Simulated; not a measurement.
# I(V) of Fe(100) / 3 layers MgO / Fe(100)

Aim: the current through Fe(100) / 3 layers MgO / Fe(100) against voltage, with the density solved under bias.

Program: an electronic-structure code. Level of theory: plane-wave DFT, PBE+D3(BJ), PAW files, collinear spin; relaxation of a short slab with its lowest layers held; PAW set soft_1, in the first sound run; inputs show where later runs differ. Results are calculated unless marked as measured.

## 1. Set-up

The cell holds 14 atoms: 8 Fe, 3 O and 3 Mg. Its edges and angles: a = 2.866 Å, b = 2.866 Å, c = 32.218 Å, α = 90.0°, β = 90.0°, γ = 90.0°. It derives from MgO and Fe. Vacuum lies along c.

Structure file:

```cif
data_structure
_symmetry_space_group_name_H-M 'P 1'
_symmetry_Int_Tables_number 1
_cell_length_a 2.8665
_cell_length_b 2.8665
_cell_length_c 32.2183
_cell_angle_alpha 90.000
_cell_angle_beta 90.000
_cell_angle_gamma 90.000
_cell_volume 264.73
loop_
_atom_site_label
_atom_site_type_symbol
_atom_site_fract_x
_atom_site_fract_y
_atom_site_fract_z
_atom_site_occupancy
Fe1 Fe 0.50000 0.50000 0.18623 1
Fe2 Fe 0.00000 0.00000 0.23072 1
Fe3 Fe 0.50000 0.50000 0.27520 1
Fe4 Fe 0.00000 0.00000 0.31969 1
O5 O 0.00000 0.00000 0.38553 1
Mg6 Mg 0.50000 0.50000 0.38553 1
O7 O 0.50000 0.50000 0.45344 1
Mg8 Mg 0.00000 0.00000 0.45344 1
O9 O 0.00000 0.00000 0.52136 1
Mg10 Mg 0.50000 0.50000 0.52136 1
Fe11 Fe 0.00000 0.00000 0.58720 1
Fe12 Fe 0.50000 0.50000 0.63168 1
Fe13 Fe 0.00000 0.00000 0.67617 1
Fe14 Fe 0.50000 0.50000 0.72066 1
```

## 2. Relaxation of a short slab

The distances at the junction aren't known in advance. A short slab of four layers a side finds them cheaply; its lowest layers are held. D3(BJ) dispersion is added in case the barrier binds weakly; it also acts between the metal's atoms, where it tends to overbind.

input.yaml

```yaml
crystal:
  lattice:
    - [2.8665, 0.0, 0.0]
    - [0.0, 2.8665, 0.0]
    - [0.0, 0.0, 32.218288981]
  atoms:
    - { symbol: Fe, position: [0.5, 0.5, 0.1862296289], spin: 3.0 }
    - { symbol: Fe, position: [0.0, 0.0, 0.2307152315], spin: 3.0 }
    - { symbol: Fe, position: [0.5, 0.5, 0.2752008341], spin: 3.0 }
    - { symbol: Fe, position: [0.0, 0.0, 0.3196864367], spin: 3.0 }
    - { symbol: O, position: [0.0, 0.0, 0.3855257775] }
    - { symbol: Mg, position: [0.5, 0.5, 0.3855257775] }
    - { symbol: O, position: [0.5, 0.5, 0.4534425928] }
    - { symbol: Mg, position: [0.0, 0.0, 0.4534425928] }
    - { symbol: O, position: [0.0, 0.0, 0.521359408] }
    - { symbol: Mg, position: [0.5, 0.5, 0.521359408] }
    - { symbol: Fe, position: [0.0, 0.0, 0.5871987489], spin: 3.0 }
    - { symbol: Fe, position: [0.5, 0.5, 0.6316843515], spin: 3.0 }
    - { symbol: Fe, position: [0.0, 0.0, 0.6761699541], spin: 3.0 }
    - { symbol: Fe, position: [0.5, 0.5, 0.7206555567], spin: 3.0 }
magnetization:
  spin_polarized: true
kpoints:
  mp_grid: { grid: [9, 9, 1] }
hamiltonian:
  xc: pbe
  dispersion: d3bj
  pseudopotentials: { kind: paw, paw: { folder: soft_1 } }
scf:
  occupations: { method: fermi_dirac, width: 0.1 }
relax:
  f_tol: 0.03
  max_steps: 80
  constraints: [{ sites: [0, 1] }]
output:
  write_potential: true
  write_density: true
  volumetric_format: npy
```

On the command line:

```sh
$ dft run input.yaml --threads 4 --pin off --max-ram 15360MiB --backend cpu --events-out ev --progress --plain --runs-dir out
```

Numbers of over 12 decimals in the logs are rounded to 6 here.

The program printed:

```text
Warning: crystal.symmetry: narrowed to the stabiliser of the relax constraints — unitary ops 16 → 8; lowered at sites 0, 1, 12, 13 (the operations that carried what is held of a site onto what its image site leaves free; the constrained walk keeps no symmetry that its constraints do not admit)
Engine: dft, aarch64-unknown-linux-gnu
Pseudopotentials: kind: paw
Pseudopotential: Fe, paw, valence charge 16, recommended cutoff 420 eV (normal), soft_1/Fe.paw
Pseudopotential: O, paw, valence charge 6, recommended cutoff 420 eV (normal), soft_1/O.paw
Pseudopotential: Mg, paw, valence charge 10, recommended cutoff 420 eV (normal), soft_1/Mg.paw
Functional definition: PBE
  parameter kappa = 0.804
  parameter beta = 0.066725
  exchange = pbe_x(kappa = kappa, mu = beta*pi^2/3)
  correlation = pbe_c(beta = beta)
Crystal: 14 atoms, lattice volume = 264.732 Å³
Basis set: ecut = 420 eV, 5167 PW (Γ), exchange–correlation on 40×40×432 points (8 copies of the dense FFT grid, shifted against one another)
Bands: 120, of which v1, the nominal top of the filled ones, is band 88 counted from 1 (87 counted from 0)
Symmetry: 8 space group operations
k-points: 15 of 81
Non-local potential: Fe, projectors of the file, l = 0: 3, l = 1: 2, l = 2: 3, l = 3: 1
Non-local potential: O, projectors of the file, l = 0: 2, l = 1: 2, l = 2: 1
Non-local potential: Mg, projectors of the file, l = 0: 3, l = 1: 2, l = 2: 1
PAW form: soft (Blöchl's): semilocal exchange-correlation on the pseudo side does not see the compensation charge
PAW one-centre angular grid: Fe, 590 points (default); XC on 64 Gauss nodes
PAW one-centre angular grid: O, 110 points (default); XC on 64 Gauss nodes
PAW one-centre angular grid: Mg, 110 points (default); XC on 64 Gauss nodes
Initial density: superposition of atomic densities (neutral atoms: chi_scale 0, normalization atom)
Starting moments: Σ|m| = 24 μB on 8 of 14 sites
Initial wavefunctions: pseudopotential atomic-orbital guess
Functional: x = pbe(κ = 0.804, μ = 0.219515), c = pbe(β = 0.066725)
SCF iter   1: F=—  HF=-43327.452863 eV  |F-HF|=—  |Δ(HF+E_count)|=         —  Δρ=5.28e-2 (↑4.22e-2 ↓5.28e-2)  dr2=3.27e1  dr2_m=8.54e-1  M=22.719 μB ∫|m|=23.046 μB  β_m=0.30  ethr=3.10e-3  ⟨swp⟩=8.3  Hψ=15945  notcnv=0  defer=155
Mixer restart at iter 1: flushing history
preconditioner: auto → LDOS  [metal: Δε(μ)=0.040 eV  Ē_g=9.528 eV  σ=0.100 eV  W_gap=0.10  n_scr=78 (ndim 8)  ℏωp=21.4 eV  f_vac=0.372  D(μ)=11.01/eV (n_scr^D=96)]
spin=Collinear: LDOS preconditioning applied to the charge; magnetization (m = ρ↑ − ρ↓) channel mixes plain (no charge-response kernel on spin).
SCF iter   2: F=—  HF=-43322.185111 eV  |F-HF|=—  |Δ(HF+E_count)|=    5.27e0  Δρ=2.54e-2 (↑1.88e-2 ↓2.54e-2)  dr2=7.42e0  dr2_m=4.74e-1  M=22.679 μB ∫|m|=23.168 μB  β_m=0.38  ethr=3.10e-3  ⟨swp⟩=2.7  Hψ=6338  notcnv=0  defer=375
SCF iter   3: F=—  HF=-43323.900347 eV  |F-HF|=—  |Δ(HF+E_count)|=    1.72e0  Δρ=1.12e-2 (↑7.34e-3 ↓1.12e-2)  dr2=9.76e-1  dr2_m=9.94e-2  M=22.297 μB ∫|m|=23.008 μB  β_m=0.44  ethr=3.10e-3  ⟨swp⟩=2.3  Hψ=5520  notcnv=0  defer=374
SCF iter   4: F=—  HF=-43324.774305 eV  |F-HF|=—  |Δ(HF+E_count)|=   8.74e-1  Δρ=4.43e-3 (↑4.04e-3 ↓4.43e-3)  dr2=2.15e-1  dr2_m=2.25e-2  M=21.963 μB ∫|m|=22.848 μB  β_m=0.58  ethr=5.55e-4  ⟨swp⟩=2.5  Hψ=5175  notcnv=0  defer=361
SCF iter   5: F=—  HF=-43325.119495 eV  |F-HF|=—  |Δ(HF+E_count)|=         —  Δρ=5.09e-3 (↑5.09e-3 ↓3.52e-3)  dr2=3.95e-2  dr2_m=4.01e-2  M=21.501 μB ∫|m|=22.506 μB  β_m=0.58  ethr=1.22e-4  ⟨swp⟩=2.1  Hψ=5865  notcnv=0  defer=364
SCF iter   6: F=—  HF=-43325.125417 eV  |F-HF|=—  |Δ(HF+E_count)|=   5.92e-3  Δρ=1.97e-3 (↑1.51e-3 ↓1.97e-3)  dr2=5.03e-3  dr2_m=6.39e-3  M=21.459 μB ∫|m|=22.498 μB  β_m=0.74  ethr=2.25e-5  ⟨swp⟩=2.0  Hψ=5470  notcnv=0  defer=367
SCF iter   7: F=—  HF=-43325.127975 eV  |F-HF|=—  |Δ(HF+E_count)|=   2.56e-3  Δρ=1.44e-3 (↑1.44e-3 ↓9.44e-4)  dr2=8.23e-3  dr2_m=1.14e-3  M=21.431 μB ∫|m|=22.469 μB  β_m=0.60  ethr=2.86e-6  ⟨swp⟩=2.8  Hψ=5637  notcnv=0  defer=367
SCF iter   8: F=—  HF=-43325.125531 eV  |F-HF|=—  |Δ(HF+E_count)|=   2.44e-3  Δρ=2.66e-4 (↑1.77e-4 ↓2.66e-4)  dr2=1.48e-4  dr2_m=1.02e-4  M=21.436 μB ∫|m|=22.475 μB  β_m=0.80  ethr=2.86e-6  ⟨swp⟩=2.2  Hψ=5068  notcnv=0  defer=368
SCF iter   9: F=—  HF=-43325.125578 eV  |F-HF|=—  |Δ(HF+E_count)|=   4.71e-5  Δρ=1.04e-4 (↑4.30e-5 ↓1.04e-4)  dr2=4.78e-5  dr2_m=6.27e-6  M=21.434 μB ∫|m|=22.470 μB  β_m=0.75  ethr=8.39e-8  ⟨swp⟩=3.1  Hψ=6849  notcnv=0  defer=368
SCF iter  10: F=—  HF=-43325.125572 eV  |F-HF|=—  |Δ(HF+E_count)|=   6.22e-6  Δρ=3.54e-5 (↑3.07e-5 ↓3.54e-5)  dr2=2.42e-6  dr2_m=1.94e-6  M=21.435 μB ∫|m|=22.471 μB  β_m=0.81  ethr=2.71e-8  ⟨swp⟩=2.1  Hψ=4677  notcnv=0  defer=368
SCF iter  11: F=—  HF=-43325.125573 eV  |F-HF|=—  |Δ(HF+E_count)|=   1.67e-6  Δρ=4.28e-5 (↑2.32e-5 ↓4.28e-5)  dr2=2.30e-5  dr2_m=6.39e-7  M=21.435 μB ∫|m|=22.472 μB  β_m=0.77  ethr=1.37e-9  ⟨swp⟩=2.5  Hψ=6561  notcnv=0  defer=368
SCF iter  12: F=-43325.125572 eV  HF=-43325.125573 eV  |F-HF|=1.14e-6  |Δ(HF+E_count)|=   2.16e-7  Δρ=1.29e-5 (↑1.20e-5 ↓1.29e-5)  dr2=1.26e-6  dr2_m=7.48e-8  M=21.435 μB ∫|m|=22.472 μB  ethr=1.37e-9  ⟨swp⟩=9.8  Hψ=26759  notcnv=0
WARN: dispersion: an atom stands within reach of a switch of its C6 between two reference coordination numbers of its element: through that C6 alone, e_disp changes by 0.025 eV or more while the distances to its neighbours run over a stretch of 0.05 Å that contains this geometry (sites counted from 0 in the run's list of atoms or, in a supercell that it derives, in that cell's: here a list of 14) — site 0 (Fe): coordination number 5.413 (about 4.92 to 5.90 with every neighbour 0.05 Å farther or nearer), switch near 5.393 between the references 9.138 (weight 0.77) and 1.648 (weight 0.23), e_disp changing by some 0.15 eV; [rest of the remark cut]
SCF 1 converged in 12 iterations: F = -43325.125572 eV  dr2 = 1.26e-6
  greatest PAW one-centre occupation: 1.001 electrons in one spin orbital (limit 2), on the Fe atom at site 10 (counted from 0), in its partial waves of l = 1
relax step   1: F+E_penalty+E_count = -43325.12557215 eV  Δ(F+E_penalty+E_count) = +0.000e0 eV  max|allowed force component| = 4.594e0 eV/Å  Δτ_max = 0.0000 Å  (12 SCF iters, dr2 threshold 2.25e-5 eV, accepted)
Initial density: handed on by an earlier stage of this run
Starting moments: Σ|m| = 24 μB on 8 of 14 sites; this step starts from the density that it was given
Initial wavefunctions: those handed on with the density
iter 1 solved again at ethr=5.62e-4 eV; its pass at ethr=3.10e-3 eV (dr2=9.89e-1 eV) is discarded
[...]
SCF iter   2: F=—  HF=-43325.459743 eV  |F-HF|=—  |Δ(HF+E_count)|=   1.01e-4  Δρ=1.55e-4 (↑1.55e-4 ↓1.53e-4)  dr2=1.03e-4  dr2_m=3.48e-5  M=21.149 μB ∫|m|=22.172 μB  β_m=0.48  ethr=6.44e-7  ⟨swp⟩=2.0  Hψ=5061  notcnv=0  defer=383
SCF iter   3: F=—  HF=-43325.459765 eV  |F-HF|=—  |Δ(HF+E_count)|=   2.26e-5  Δρ=1.08e-4 (↑1.08e-4 ↓9.32e-5)  dr2=1.95e-5  dr2_m=1.87e-5  M=21.146 μB ∫|m|=22.169 μB  β_m=0.49  ethr=5.84e-8  ⟨swp⟩=2.8  Hψ=6469  notcnv=0  defer=383
SCF iter   4: F=—  HF=-43325.459775 eV  |F-HF|=—  |Δ(HF+E_count)|=   9.90e-6  Δρ=4.59e-5 (↑3.54e-5 ↓4.59e-5)  dr2=3.86e-6  dr2_m=3.39e-6  M=21.147 μB ∫|m|=22.169 μB  β_m=0.61  ethr=1.11e-8  ⟨swp⟩=2.7  Hψ=6250  notcnv=0  defer=383
SCF iter   5: F=—  HF=-43325.459781 eV  |F-HF|=—  |Δ(HF+E_count)|=   6.04e-6  Δρ=3.22e-5 (↑3.22e-5 ↓1.91e-5)  dr2=1.79e-6  dr2_m=1.21e-6  M=21.146 μB ∫|m|=22.168 μB  β_m=0.61  ethr=2.19e-9  ⟨swp⟩=2.4  Hψ=6308  notcnv=0  defer=383
SCF iter   6: F=—  HF=-43325.459782 eV  |F-HF|=—  |Δ(HF+E_count)|=   5.80e-7  Δρ=1.61e-5 (↑1.61e-5 ↓7.33e-6)  dr2=4.34e-7  dr2_m=2.68e-7  M=21.146 μB ∫|m|=22.168 μB  β_m=0.62  ethr=1.02e-9  ⟨swp⟩=2.6  Hψ=6339  notcnv=0  defer=383
SCF iter   7: F=—  HF=-43325.459782 eV  |F-HF|=—  |Δ(HF+E_count)|=   6.51e-8  Δρ=4.99e-6 (↑4.99e-6 ↓2.70e-6)  dr2=4.49e-8  dr2_m=2.60e-8  M=21.146 μB ∫|m|=22.168 μB  β_m=0.63  ethr=2.47e-10  ⟨swp⟩=3.0  Hψ=6672  notcnv=0  defer=383
SCF iter   8: F=-43325.459782 eV  HF=-43325.459782 eV  |F-HF|=6.19e-8  |Δ(HF+E_count)|=   8.67e-9  Δρ=2.27e-6 (↑1.17e-6 ↓2.27e-6)  dr2=6.38e-8  dr2_m=2.83e-9  M=21.146 μB ∫|m|=22.168 μB  ethr=2.55e-11  ⟨swp⟩=7.7  Hψ=23129  notcnv=0
WARN: dispersion: an atom stands within reach of a switch of its C6 between two reference coordination numbers of its element: through that C6 alone, e_disp changes by 0.025 eV or more while the distances to its neighbours run over a stretch of 0.05 Å that contains this geometry (sites counted from 0 in the run's list of atoms or, in a supercell that it derives, in that cell's: here a list of 14) — site 0 (Fe): coordination number 5.338 (about 4.86 to 5.82 with every neighbour 0.05 Å farther or nearer), switch near 5.393 between the references 1.648 (weight 0.96) and 9.138 (weight 0.04), e_disp changing by some 0.15 eV; [rest of the remark cut]
SCF 14 converged in 8 iterations: F = -43325.459782 eV  dr2 = 6.38e-8
relax step  14: F+E_penalty+E_count = -43325.45978178 eV  Δ(F+E_penalty+E_count) = -1.236e-4 eV  max|allowed force component| = 1.985e-2 eV/Å  Δτ_max = 0.0070 Å  (8 SCF iters, accepted)
NSCF: frozen V_eff on 15 k-points
the band table was solved once a step of the walk had ended and its energy, with any forces and stress, was formed, with the checks that follow a solve (19876 applications of the Hamiltonian). They found nothing against the state; the energy, forces and stress were not computed again (output.eigenvalues in the input reference)
WARN: The output density's exchange-correlation potential varies sharply where the density is thin. Do not read a vacuum level from v_tot or v_xc, or from such a field of the output density. On a cell that repeats whose density bears no net charge and no dipole along the vacuum's axis use v_es (v_loc + v_h of the components); under efield.dipole_correction with no amplitude use v_es + v_field, which holds any externa [...]
an SCF from antiferromagnetic starting moments (-3.03, -3.00, -3.00, -3.00, 0.00, 0.00, 0.00, 0.00, 0.00, 0.00, 3.00, 3.00, 3.00, 3.03 Bohr magnetons, atom by atom) was not made, so that it is not known whether that order lies lower: the deck asks for what bars it, or types moments that do (magnetization.spin_polarized, in the input reference, names some of the keys), or the run goes by scf.lower_state_search: light, the default, which as a rule tries one only behind a close that has lost an order of both signs, or on which an open d or half-filled 4f shell of a PAW file has lost a moment that was set nearer to Hund's than to what is left; [rest of the remark cut]
SCF converged after 8 iterations
Magnetization: 21.1459 μB (98.5729 up, 77.4271 down)
Absolute magnetization: 22.1682 μB (∫|ρ↑−ρ↓|, with the PAW one-centre terms)
Spin contamination: 0.4166 ħ² per cell (⟨S²⟩ above its minimum at these occupations)
Per-site moments (μB) at R_I (Å): [(2.958169, 1.024016), (2.492121, 1.024016), (2.437155, 0.991388), (2.525870, 0.874896), (0.027573, 0.836627), (-0.00416315, 0.836627), (0.00145657, 0.836105), (0.00129286, 0.836105), (0.027617, 0.836573), (-0.00416061, 0.836573), (2.532183, 0.873494), (2.436382, 0.994136), (2.487329, 1.027308), (2.966828, 1.027308)]
Free energy (F): -43325.459782 eV
Harris-Foulkes:  -43325.459782 eV  (|F-HF|=6.19e-8)
Internal energy: -43325.088324 eV  (E = F + TS)
E sigma→0 (E₀):  -43325.274053 eV
Entropy (-TS):   -0.371458 eV (-26.533 meV/atom)
Fermi energy:    7.203608 eV
--- Per-component energies (eV) ---
  E_band       = -4231.302508
  E_kinetic    = 3363.661483
  E_local      = -311319.961480  (includes V_loc(G=0)·N_el)
  E_nonlocal   = 3077.380042
  E_hartree    = 152518.145728
  E_xc         = -1178.419415
  E_vxc        = -1512.087116  (∫ρ·V_xc dr)
  E_paw        = -12457.077919  (= ΣΔE_a)
  E_vpaw       = -2876.605572  (= ΣTr[D̂ρ^β])
  E_aug_tail   = -0.006063  (compensation charges beyond the density's cutoff)
  E_ewald      = 122675.413382
  E_disp       = -4.224081  (pairwise vdW)
  E_smearing   = -0.371458  (= −TS)
  E_closure    = -0.000000  (closes the sum)
  Σ components = -43325.459782   (vs F -43325.459782, Δ=0.00e0)
--- Forces (eV/Å), atoms counted from 1 ---
  atom   1  Fe    -0.00000000    -0.00000000    -0.41802624
  atom   2  Fe     0.00000000    -0.00000000     0.41717464
  atom   3  Fe    -0.00000000     0.00000000    -0.00825361
  atom   4  Fe     0.00000000    -0.00000000     0.00917879
  atom   5  O      0.00000000    -0.00000000     0.00214691
  atom   6  Mg    -0.00000000     0.00000000    -0.00233931
  atom   7  O     -0.00000000    -0.00000000    -0.00111902
  atom   8  Mg     0.00000000     0.00000000     0.00005850
  atom   9  O     -0.00000000     0.00000000    -0.00389637
  atom  10  Mg     0.00000000     0.00000000     0.00389255
  atom  11  Fe     0.00000000    -0.00000000     0.01681662
  atom  12  Fe    -0.00000000     0.00000000    -0.00520687
  atom  13  Fe     0.00000000    -0.00000000     0.00931683
  atom  14  Fe    -0.00000000     0.00000000    -0.01985328
  max |Σ_I F_I| component: 1.10e-4 eV/Å
--- Band table (eV; the first three rows and the last of 30) ---
  k-point 0 ↑: bands = [... 84 lower, 5.4641, 5.4641, 5.4837, 5.4837, 5.6663, 5.6673, 6.1745, 6.2205, ... 28 higher]
  k-point 1 ↑: bands = [... 84 lower, 5.5193, 5.5389, 5.7359, 5.7401, 5.7405, 5.7587, 6.0287, 6.0665, ... 28 higher]
  k-point 2 ↑: bands = [... 84 lower, 5.6035, 5.6256, 5.7736, 5.7934, 5.8771, 5.9189, 5.9865, 6.0146, ... 28 higher]
  k-point 14 ↓: bands = [... 84 lower, 8.7424, 8.7631, 9.0082, 9.0195, 9.0476, 9.0483, 9.0998, 9.1153, ... 28 higher]
--- Relaxed structure (14 steps of the walk, 12 accepted, 0 SCFs on fresh bases) ---
  F+E_penalty+E_count = -43325.45978178 eV   max|allowed force component| = 1.985e-2 eV/Å
  atoms:
    - { symbol: Fe, position: [0.5, 0.5, 0.186230] }
    - { symbol: Fe, position: [0.0, 0.0, 0.230715] }
    - { symbol: Fe, position: [0.5, 0.5, 0.277142] }
    - { symbol: Fe, position: [-5.373554038525741e-18, 0, 0.317226] }
    - { symbol: O, position: [-5.391977409630708e-18, 0, 0.383057] }
    - { symbol: Mg, position: [0.5, 0.5, 0.380833] }
    - { symbol: O, position: [0.5, 0.5, 0.449305] }
    - { symbol: Mg, position: [-9.157171479807212e-18, 0, 0.449249] }
    - { symbol: O, position: [-1.2731373253427016e-17, 0, 0.515529] }
    - { symbol: Mg, position: [0.5, 0.5, 0.517634] }
    - { symbol: Fe, position: [-1.298013728978974e-17, 0, 0.581255] }
    - { symbol: Fe, position: [0.5, 0.5, 0.621721] }
    - { symbol: Fe, position: [-1.9461454621858095e-17, 0, 0.667258] }
    - { symbol: Fe, position: [0.5, 0.5, 0.712171] }
```

Wall time 8 min (4 threads of Arm Neoverse V1, shared host); peak memory 1.4 GiB.

Step by step:

```
step  energy less that of the first step (eV)  largest force component (eV/Å)
   1                                   0.0000                          4.5940
   2                                  -0.0559                          1.2917
   3                                  -0.1545                          1.1272
   4                                  -0.2408                          6.8157
   5                                  -0.2157                          1.0117
   6                                  -0.2804                          0.8008
   7                                  -0.2905                          0.7785
   8                                  -0.3297                          0.3564
   9                                  -0.2492                          6.0196
  10                                  -0.3316                          0.2100
  11                                  -0.3332                          0.4379
  12                                  -0.3337                          0.1590
  13                                  -0.3341                          0.0469
  14                                  -0.3342                          0.0199
```

Relaxation steps 5, 9 were tried and not accepted.

The atoms that moved most (Å):

```
atom     dx     dy      dz  length
Fe12  0.000  0.000  -0.321   0.321
Fe13  0.000  0.000  -0.287   0.287
Fe14  0.000  0.000  -0.273   0.273
Fe11  0.000  0.000  -0.192   0.192
  O9  0.000  0.000  -0.188   0.188
 Mg6  0.000  0.000  -0.151   0.151
 Mg8  0.000  0.000  -0.135   0.135
  O7  0.000  0.000  -0.133   0.133
```

This step gave:

```yaml
free_energy: -43325.4598 eV
energy_at_zero_smearing: -43325.2741 eV
fermi_energy: 7.204 eV
magnetization: 21.15 μB
absolute_magnetization: 22.17 μB
```

The largest force component on a free atom ends at 0.020 eV/Å, under the tolerance of 0.03, after 14 steps.

(Continued in part 2 of 3.)

[Logs are printed without paths, hosts, clocks, repeated set-up lines and the standing remarks that a program may print on its own settings, such as how far it seeks lower states.]

[Hosts, paths, dates, database ids (printed as entryN), source tags and the programs' standing remarks are cut or masked in the printed files.]
